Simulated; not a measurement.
# λ, α²F and ρ(T) of Ir (Fm-3m), part 2 of 3

The plan: relax Ir (Fm-3m), check its phonons, and, if the lattice is stable, compute its Eliashberg function and ρ(T).

DFT PBE, scalar-relativistic, plane waves, PAW.

So far. Step 2 (Rough relaxation): The largest force is now zero by symmetry and the largest stress component 0.13 GPa. Step 3 (Relaxation): The largest force is now zero by symmetry and the largest stress component 0.013 GPa, small enough for phonons. The relaxed cell has a = 3.871 Å (conventional setting).

## (4) Lattice stability: q 2×2×2, k 8×8×8

Couplings are defined for a stable lattice alone, so phonons come first.

input.yaml reads:

```yaml
crystal:
  lattice:
    - [0.0, 1.9357158509, 1.9357158509]
    - [1.9357158509, 0.0, 1.9357158509]
    - [1.9357158509, 1.9357158509, 0.0]
  atoms:
    - { symbol: Ir, position: [0.0, 0.0, 0.0] }
kpoints:
  mp_grid: { grid: [8, 8, 8] }
hamiltonian:
  xc: pbe
scf:
  occupations: { method: methfessel_paxton, width: 0.2 }
output:
  eigenvalues: true
phonons:
  method: dfpt
  qmesh: [2, 2, 2]
  temperatures: { t_max: 1000, t_step: 50 }
  qpath:
    path:
      - [[0.0, 0.0, 0.0], [0.5, 0.0, 0.5], [0.625, 0.25, 0.625]]
      - [[0.375, 0.375, 0.75], [0.0, 0.0, 0.0], [0.5, 0.5, 0.5], [0.5, 0.25, 0.75], [0.5, 0.0, 0.5]]
    npoints: 10
```

Run with:

```bash
> dft run input.yaml --threads 4 --pin off --max-ram 10240MiB --backend cpu --events-out ev --progress --plain --runs-dir out
```

Numbers of over 12 decimals in the logs are rounded to 6 here.

What it wrote:

```text
[...]
Crystal: 1 atoms, lattice volume = 14.506 Å³
Basis set: ecut = 420 eV, 283 PW (Γ), exchange–correlation on 40×40×40 points (8 copies of the dense FFT grid, shifted against one another)
Bands: 13, of which v1, the nominal top of the filled ones, is band 9 counted from 1 (8 counted from 0)
Symmetry: 48 space group operations
k-points: 29 of 512
[...]
SCF iter   1: F=—  HF=-11935.235724 eV  |F-HF|=—  |Δ(HF+E_count)|=         —  Δρ=7.58e-3  dr2=1.43e-3  ethr=1.77e-3  ⟨swp⟩=5.0  Hψ=1812  notcnv=0
[...]
SCF iter   8: F=-11935.236458 eV  HF=-11935.236458 eV  |F-HF|=9.09e-12  |Δ(HF+E_count)|=  2.00e-11  S|Δr|=    0.00e0  Δρ=4.48e-8  dr2=2.73e-13  ethr=1.00e-12  ⟨swp⟩=5.4  Hψ=1443  notcnv=0
SCF 1 converged in 8 iterations: F = -11935.236458 eV  dr2 = 2.73e-13
[...]
NSCF: frozen V_eff on 29 k-points
[...]
DFPT response loops at q = (0, 0, 0) (fractional): preconditioner auto → Kerker (q_TF=auto, 2.801 Å⁻¹) (partly filled bands, converged f_vac=0.000); β = 1.00, the filter's whole step (`scf.mixing.beta` (0.50) is not read by the response loops under this deck's `scf.mixing.preconditioner`; to damp them name `kerker` or `kerker_dos`, under which they read `scf.mixing.beta`, and type it under 1.00, their step now; both keys bind the ground state too); Broyden in place of MSR1
[...]
SCF converged after 8 iterations
Stability not checked: this state was not tested for a lower state beside it, because cold or Methfessel-Paxton smearing, or corrected tetrahedra, fill the levels in a way that the test cannot read (fill_not_monotonic; see scf.lower_state_search)
Free energy (F): -11935.236458 eV
[...]
Internal energy: -11935.232852 eV  (E = F + TS)
E sigma→0 (E₀):  -11935.235557 eV
Entropy (-TS):   -0.003606 eV (-3.606 meV/atom)
Fermi energy:    25.074334 eV
[...]
--- Band table (eV; the first three rows and the last of 29) ---
  k-point 0: bands = [... 5 lower, 21.2804, 21.2804, 21.2804, 23.8798, 23.8798, 38.6834, 44.0774, 44.0774]
  k-point 1: bands = [... 5 lower, 20.9697, 21.5348, 21.5348, 23.7423, 23.7423, 39.7530, 41.7512, 45.1701]
  k-point 2: bands = [... 5 lower, 20.7780, 21.7098, 21.7098, 24.0529, 24.0529, 38.4105, 41.1508, 47.9250]
  k-point 28: bands = [... 5 lower, 20.3140, 20.3140, 23.2958, 26.4542, 32.9551, 33.8776, 33.8776, 38.0532]
--- Phonons (Γ-DFPT): 1 representative perturbation + reference (Σ response iterations 3) ---
  ASR residual: 3.852e-5 → 0.000e0 eV/Å²; symmetrization residual: 1.913e-12 eV/Å²
  ASR residual per site (eV/Å²): 3.85e-5
  Γ frequencies (cm⁻¹): 0.00 0.00 0.00
--- Phonons (arbitrary-q DFPT): 3 irreducible q on the 2×2×2 mesh ---
  q = [0.0000, 0.0000, 0.0000] (star 1, of the zone-centre solve; hermiticity 7.45e-9, symmetrization 4.94e-8): -0.00 -0.00 -0.00
  q = [0.0000, 0.0000, -0.5000] (star 4, 1 solved perturbation on 150 of 512 k-point pairs; hermiticity 3.62e-9, symmetrization 1.81e-9): 91.91 91.91 177.16
  q = [0.0000, -0.5000, -0.5000] (star 3, 2 solved perturbations in 154 linear systems a pass and spin channel, the states on 95 of 512 k-point pairs; hermiticity 1.25e-8, symmetrization 9.65e-9): 111.27 132.46 132.46
  sum rule: each row above includes the acoustic sum rule's correction from the zone centre's row sums; it moved no ω² by more than (0.23 cm⁻¹)²
  mesh force constants: q→R imaginary residual 0.00e0; ASR residual 3.852e-5 → 0.000e0 eV/Å²; symmetrization residual 5.329e-15 eV/Å²
  interpolated dispersion: 62 rows × 3 modes
  density of states and harmonic sums: on the 28×28×28 q-mesh, interpolated from the force constants of a 2×2×2 supercell (no non-analytic term)
  largest difference from the sums on the solved wave vectors: F 7.67e-2 eV, S 1.09e-4 and C_V 3.23e-5 eV/K
  zero-point energy: 0.021308 eV/cell   skipped modes (ω ≤ 0): 3   left out of the sums: 4.56e-5 of the cell's modes: C_V's classical limit lies that fraction below 3 k_B per atom; for a crystal, a wire or a layer, F and S can be off by more, and a phonons.interpolated_qmesh denser along its periods is the remedy for the sampling
```

Elapsed: 3.4 s, on 4 threads of Intel Xeon Platinum 8488C (Sapphire Rapids), shared host; peak memory 0.45 GiB; 9.9 s of CPU time.

In the SCF lines HF is the Harris–Foulkes energy and dr2 the Hartree energy of the density residual, in eV; the loop may stop once dr2 is under the threshold and the program's other checks hold. Hψ counts applications of the Hamiltonian.

This step gave:

```
zero point energy                                                              : 0.02131 eV/cell
share of imaginary modes in the plain interpolation between solved wavevectors : 0
highest frequency, solved or plainly interpolated                              : 177.2 cm⁻¹
Debye temperature (second moment)                                              : 220 K
```

Solved on the 2×2×2 mesh alone; all other wavevectors are interpolated. The phonon branches at the labelled points (cm⁻¹):

```tsv
point	branch 1	branch 2	branch 3
Γ	0	0	0
halfway	87	101	101
X	111	132	132
halfway	115	129	137
U	119	122	148
jump to K	119	122	148
halfway	63	105	130
Γ	0	0	0
halfway	65	65	125
L	92	92	177
halfway	105	111	163
W	128	128	138
halfway	118	132	135
X	111	132	132
```

The phonon branches as a text plot (rows in cm⁻¹):

```
    174 |                                       *****
    166 |                                      *     **
    159 |                                     *        *
    151 |                  ****                         *
    144 |               ***    *             *           *
    137 |             **                                  ******
    129 |         *******   *   *                        ********
    122 |        *       *** **             *           **  **
    114 |       *    ****      * *                    ***     ***
    107 |        ****      *    *          *         ***
    100 |      **           *                       **
     92 |                        *              ****
     85 |    ***             **   **          **
     78 |    **                *          *  *
     70 |   *                     **
     63 |                       *   *       *
     55 |   *                            * *
     48 |  *                     *  *
     41 |  *                      **      *
     33 |                            *
     26 | *                         **  **
     18 | *
     11 |                            *  *
      4 |*                            **
         Γ           X  U|K            Γ         L        W     X
```

Lowest modes at the softest wavevector of the mesh. Modes at q = (0.000, 0.500, 0.000):

```tsv
mode	frequency (cm⁻¹)
1	91.9
2	91.9
3	177.2
```

Displacements in mode 1 (91.9 cm⁻¹), the largest set to 1, in the home cell:
```
Ir1 0.00 1.00 1.00
```

Displacements in mode 3 (177.2 cm⁻¹), the largest set to 1, in the home cell:
```
Ir1  1.00 -1.00  1.00
```

Among the solved wavevectors the lowest mode, translations apart, is 91.9 cm⁻¹, so these are real on this k mesh.

## (5) Coupling and resistivity: q 2×2×2, k 8×8×8, scattering 12×12×12

A first run on coarse meshes.

Changes to input.yaml since step 4:

```diff
@@ -24 +24,6 @@
     npoints: 10
+  electrical_resistivity:
+    mesh: [12, 12, 12]
+    temperatures: [20.0, 50.0, 80.0, 100.0, 150.0, 200.0, 273.0, 300.0, 400.0, 500.0, 600.0, 800.0]
+  superconductivity: { mesh: [12, 12, 12], eliashberg_equations: false }
+  electron_occupations: "off"
```

What it wrote:

```text
[...]
Crystal: 1 atoms, lattice volume = 14.506 Å³
Basis set: ecut = 420 eV, 283 PW (Γ), exchange–correlation on 40×40×40 points (8 copies of the dense FFT grid, shifted against one another)
Bands: 13, of which v1, the nominal top of the filled ones, is band 9 counted from 1 (8 counted from 0)
Symmetry: 48 space group operations
k-points: 29 of 512
[...]
SCF iter   1: F=—  HF=-11935.235724 eV  |F-HF|=—  |Δ(HF+E_count)|=         —  Δρ=7.58e-3  dr2=1.43e-3  ethr=1.77e-3  ⟨swp⟩=5.0  Hψ=1812  notcnv=0
[...]
SCF iter   8: F=-11935.236458 eV  HF=-11935.236458 eV  |F-HF|=9.09e-12  |Δ(HF+E_count)|=  2.00e-11  S|Δr|=    0.00e0  Δρ=4.48e-8  dr2=2.73e-13  ethr=1.00e-12  ⟨swp⟩=5.4  Hψ=1443  notcnv=0
SCF 1 converged in 8 iterations: F = -11935.236458 eV  dr2 = 2.73e-13
[...]
SCF iter   1: F=—  HF=-11935.235724 eV  |F-HF|=—  |Δ(HF+E_count)|=         —  Δρ=7.58e-3  dr2=1.43e-3  ethr=1.77e-3  ⟨swp⟩=5.0  Hψ=1812  notcnv=0
[...]
SCF iter   8: F=-11935.236458 eV  HF=-11935.236458 eV  |F-HF|=0.00e0  |Δ(HF+E_count)|=  2.00e-11  S|Δr|=    0.00e0  Δρ=4.46e-8  dr2=2.72e-13  ethr=1.00e-12  ⟨swp⟩=2.0  Hψ=743  notcnv=0
SCF 2 converged in 8 iterations: F = -11935.236458 eV  dr2 = 2.72e-13
[...]
SCF converged after 8 iterations
[...]
Free energy (F): -11935.236458 eV
[...]
Internal energy: -11935.232852 eV  (E = F + TS)
E sigma→0 (E₀):  -11935.235557 eV
Entropy (-TS):   -0.003606 eV (-3.606 meV/atom)
Fermi energy:    25.074334 eV
[...]
--- Band table (eV; the first three rows and the last of 29) ---
  k-point 0: bands = [... 5 lower, 21.2804, 21.2804, 21.2804, 23.8798, 23.8798, 38.6834, 44.0774, 44.0774]
  k-point 1: bands = [... 5 lower, 20.9697, 21.5348, 21.5348, 23.7423, 23.7423, 39.7530, 41.7512, 45.1701]
  k-point 2: bands = [... 5 lower, 20.7780, 21.7098, 21.7098, 24.0529, 24.0529, 38.4105, 41.1508, 47.9250]
  k-point 28: bands = [... 5 lower, 20.3140, 20.3140, 23.2958, 26.4542, 32.9551, 33.8776, 33.8776, 38.0532]
[...]
ASR residual: 3.815e-5 → 0.000e0 eV/Å²; symmetrization residual: 1.913e-12 eV/Å²
  ASR residual per site (eV/Å²): 3.81e-5
  Γ frequencies (cm⁻¹): 0.00 0.00 0.00
--- Phonons (arbitrary-q DFPT): 3 irreducible q on the 2×2×2 mesh ---
[...]
interpolated dispersion: 62 rows × 3 modes
[...]
--- Electrical resistivity: potentials and phonons of a 2×2×2 supercell ---
  scattering by harmonic phonons alone, with no dipole-dipole term; scattering by other electrons, impurities, surfaces and spin disorder is left out, and so is spin–orbit coupling
  the resistivity is that of a variational response, whose dependence on the energy is improved iteratively
  at the Fermi level of each mesh (of a tensor a third of its trace):
           mesh   spin    states/(eV spin)  plasma energy (eV)         λ      λ_tr    ħω_log (meV)
       12×12×12                     0.4577              9.4569    0.6579    0.7540          13.725
          6×6×6                     0.4910              9.5027    0.7738    0.9437          13.977
          3×3×3                     1.2204             14.0048    2.1058    2.5498          14.130
  resistivity on the deck's mesh, µΩ·cm:
     T (K)       trace/3  mesh converged            xx            yy            zz    lowest order   relaxation time
     20.00     1.2173e-2             yes     1.2173e-2     1.2173e-2     1.2173e-2       2.5518e-2         1.4442e-2
     50.00     5.7291e-1              no     5.7291e-1     5.7291e-1     5.7292e-1       7.4588e-1         5.5664e-1
     80.00      1.7234e0              no      1.7234e0      1.7234e0      1.7234e0        1.9102e0          1.6109e0
    100.00      2.5159e0              no      2.5159e0      2.5159e0      2.5159e0        2.6955e0          2.3355e0
    150.00      4.3853e0              no      4.3853e0      4.3853e0      4.3853e0        4.5845e0          4.0533e0
    200.00      6.1499e0              no      6.1499e0      6.1499e0      6.1499e0        6.3975e0          5.6795e0
    273.00      8.6454e0              no      8.6454e0      8.6454e0      8.6454e0        8.9782e0          7.9810e0
    300.00      9.5563e0              no      9.5562e0      9.5562e0      9.5563e0        9.9219e0          8.8212e0
    400.00      1.2902e1              no      1.2902e1      1.2902e1      1.2902e1        1.3392e1          1.1908e1
    500.00      1.6227e1              no      1.6227e1      1.6227e1      1.6227e1        1.6842e1          1.4974e1
    600.00      1.9544e1              no      1.9544e1      1.9544e1      1.9544e1        2.0286e1          1.8033e1
    800.00      2.6178e1              no      2.6178e1      2.6178e1      2.6178e1        2.7179e1          2.4151e1
  mean free path at 20 K (of a tensor a third of its trace): 4243 nm by what each carries, 3471 by the Fermi surface alone
  Hall coefficient in a weak field at 20 K (a third of the trace): 1.858e-11 m³/C (as a tensor it moves by 27.4 % between the two finest meshes); by each state's relaxation time: 2.633e-11 m³/C; by a constant relaxation time: 4.336e-11 m³/C
[...]
the resistivity times a path that all electrons share, by the Fermi surface of the deck's mesh alone (a third of the trace): 4.225e-16 Ω·m²
  not converged in the mesh (λ; λ_tr; the resistivity at 50 K by 16.07 %; the resistivity at 80 K by 21.16 %; the resistivity at 100 K by 22.36 %; the resistivity at 150 K by 23.32 %; the resistivity at 200 K by 23.58 %; the resistivity at 273 K by 23.68 %; the resistivity at 300 K by 23.69 %; the resistivity at 400 K by 23.67 %; the resistivity at 500 K by 23.61 %; the resistivity at 600 K by 23.53 %; the resistivit [...]
  vibrations of 8 cells: unjudged by the run; compare a larger repeat
  the changes of the potential over all sites missed a rigid shift's by 0.00 % (the site terms' by 0.00 %)
  between the force constants' wavevectors the phonons are obtained by Fourier interpolation alone: phonons.electron_occupations is off
--- Superconductivity: potentials and phonons of a 2×2×2 supercell ---
  pairing by harmonic phonons, in the closed forms alone; spin fluctuations are left out, and so is spin–orbit coupling
           mesh         λ    ħω_log (meV)  μ* declared at (meV)
       12×12×12    0.6579          13.725               14.525
          6×6×6    0.7738          13.977               14.741
          3×3×3    2.1058          14.130               14.787
  λ by the species' shares of the modes' patterns: Ir 0.6579
  transition temperature on the deck's mesh (K), isotropic and anisotropic, restricted to the Fermi surface (FSR) and over the full bandwidth (FBW), and the last with the density of states resolved in a narrower window:
        μ*   McMillan   Allen–Dynes      iso. FSR      iso. FBW    aniso. FSR    aniso. FBW  narrow window
      0.08      5.619         5.804             -             -             -             -              -
      0.10      4.730         4.873             -             -             -             -              -
      0.12      3.904         4.012             -             -             -             -              -
      0.13      3.516         3.610             -             -             -             -              -
      0.14      3.147         3.228             -             -             -             -              -
      0.16      2.467         2.526             -             -             -             -              -
      0.20      1.359         1.387             -             -             -             -              -
  not judged without the Eliashberg equations: between neighbouring meshes, the two finest first, λ moves by 17.62 % and 172.13 %
  vibrations of 8 cells: unjudged by the run; compare a larger repeat
[...]
```

Elapsed: 23 s, on 4 threads; peak memory 0.56 GiB; 79 s of CPU time.

This step gave:

| Property | Result |
| --- | --- |
| resistivity at 300 K | 9.556 μΩ cm |
| coupling constant λ | 0.6579 |
| density of states at the Fermi level | 0.4577 states/eV a spin and cell |
| log mean phonon energy ħω_log | 13.72 meV |
| transport coupling constant λ_tr | 0.754, 0.754, 0.754 (xx, yy, zz) |
| Drude plasma energy | 9.457, 9.457, 9.457 eV (xx, yy, zz) |
| resistivity times mean free path | 4.225, 4.225, 4.225 × 10⁻¹⁶ Ω m² (xx, yy, zz) |
| second-moment phonon energy ħω₂ | 14.53 meV |
| coupling λ by branch | 0.27, 0.205, 0.183 (branches by rank of frequency) |

Phonon-limited, linearised Boltzmann equation on a 12x12x12 mesh. Resistivity, along x against temperature:

```tsv
temperature (K)	resistivity, along x (μΩ cm)
20	0.0122
50	0.573
80	1.72
100	2.52
150	4.38
200	6.15
273	8.64
300	9.56
400	12.9
500	16.2
600	19.5
800	26.2
```

By its own test the run is not converged in the mesh. λ = 0.658 and 9.56 μΩ cm at 300 K. The run's own test puts 24 % between its two finest meshes on the component of the resistivity at 300 K that moves most, so it is not converged. By the run's own test λ moves by 18 % between its two finest scattering meshes.

## (6) Electron–phonon run: q 3×3×3, k 9×9×9, scattering 16×16×16

The next rung changes the q mesh, which sets the reach of the force constants and couplings; the k mesh of the density and its response; the scattering mesh, which samples the Fermi surface; the phonon self-energy between the q points, now taken in.

input.yaml, the sections that differ from step 5:

```yaml
kpoints:
  mp_grid: { grid: [9, 9, 9] }
phonons:
  method: dfpt
  qmesh: [3, 3, 3]
  temperatures: { t_max: 1000, t_step: 50 }
  qpath:
    path:
      - [[0.0, 0.0, 0.0], [0.5, 0.0, 0.5], [0.625, 0.25, 0.625]]
      - [[0.375, 0.375, 0.75], [0.0, 0.0, 0.0], [0.5, 0.5, 0.5], [0.5, 0.25, 0.75], [0.5, 0.0, 0.5]]
    npoints: 10
  electrical_resistivity:
    mesh: [16, 16, 16]
    temperatures: [20.0, 50.0, 80.0, 100.0, 150.0, 200.0, 273.0, 300.0, 400.0, 500.0, 600.0, 800.0]
  superconductivity: { mesh: [16, 16, 16] }
# crystal, hamiltonian, scf, output: as in step 5
```

What it wrote:

```text
[...]
Crystal: 1 atoms, lattice volume = 14.506 Å³
Basis set: ecut = 420 eV, 283 PW (Γ), exchange–correlation on 40×40×40 points (8 copies of the dense FFT grid, shifted against one another)
Bands: 13, of which v1, the nominal top of the filled ones, is band 9 counted from 1 (8 counted from 0)
Symmetry: 48 space group operations
k-points: 35 of 729
[...]
gaps at the Fermi level over the full bandwidth under μ* = 0.1, 0.279 K: 0.062 to 0.296 meV
[...]
not converged in the mesh (λ, the transition temperature): between neighbouring meshes, the two finest first, λ moves by 5.69 % and 45.91 % and the anisotropic transition temperature over the full bandwidth at μ* = 0.13 by 50.49 % and (not known); converged means that the two finest part by at most 2.00 % and 5.00 %
  vibrations of 27 cells: unjudged by the run; compare a larger repeat
[...]
[key lines of the parts left out:]
SCF converged after 8 iterations
Free energy (F): -11935.329992 eV
Fermi energy:    24.933528 eV
```

The job ended after 71 s (4 threads; peak memory 1.4 GiB; 4.2 min of CPU time).

This step gave:

- zero point energy: 0.02550 eV/cell
- highest frequency, solved or plainly interpolated: 207.7 cm⁻¹
- Debye temperature (second moment): 262 K
- resistivity at 300 K: 4.996 μΩ cm
- coupling constant λ: 0.4178
- density of states at the Fermi level: 0.4797 states/eV a spin and cell
- log mean phonon energy ħω_log: 17.46 meV
- transport coupling constant λ_tr: 0.4707, 0.4707, 0.4707 (xx, yy, zz)
- Drude plasma energy: 10.29, 10.29, 10.29 eV (xx, yy, zz)
- resistivity times mean free path: 3.762, 3.762, 3.762 × 10⁻¹⁶ Ω m² (xx, yy, zz)
- second-moment phonon energy ħω₂: 17.87 meV
- coupling λ by branch: 0.15, 0.139, 0.129 (branches by rank of frequency)

Resistivity, by row:

```tsv
T (K)	ρ_xx (μΩ cm)	ρ_yy	ρ_zz	ρ by Ziman's lowest order, mean	ρ by relaxation times, mean	within 2 % of the coarser mesh
20	9.92e-4	9.92e-4	9.92e-4	0.002595	0.001195	no
50	0.173	0.173	0.173	0.2644	0.1721	no
80	0.7221	0.7221	0.7221	0.8482	0.6843	no
100	1.152	1.152	1.152	1.269	1.081	no
150	2.189	2.189	2.189	2.294	2.042	no
200	3.157	3.157	3.157	3.273	2.944	no
273	4.507	4.507	4.507	4.655	4.204	no
300	4.996	4.996	4.996	5.158	4.661	no
400	6.785	6.785	6.785	7	6.332	no
500	8.553	8.553	8.553	8.824	7.987	no
600	10.31	10.31	10.31	10.64	9.636	no
800	13.83	13.83	13.83	14.28	12.94	no
```

By its own test the run is not converged in the mesh. λ = 0.418 and 5.00 μΩ cm at 300 K, against 0.658 and 9.56 in the run with q 2×2×2, k 8×8×8, scattering 12×12×12 (-36.5 % and -47.7 %). N(E_F) moves by +4.8 % and the coupling-weighted phonon energy by +23.0 %; λ goes as N/ω², which would give -30.8 % if the matrix elements stayed.

(Part 2 of 3 ends here.)

[Logs are printed without paths, hosts, clocks, repeated set-up lines and the standing remarks that a program may print on its own settings, such as how far it seeks lower states.]

[Hosts, paths, dates, database ids (printed as entryN), source tags and the programs' standing remarks are cut or masked in the printed files.]
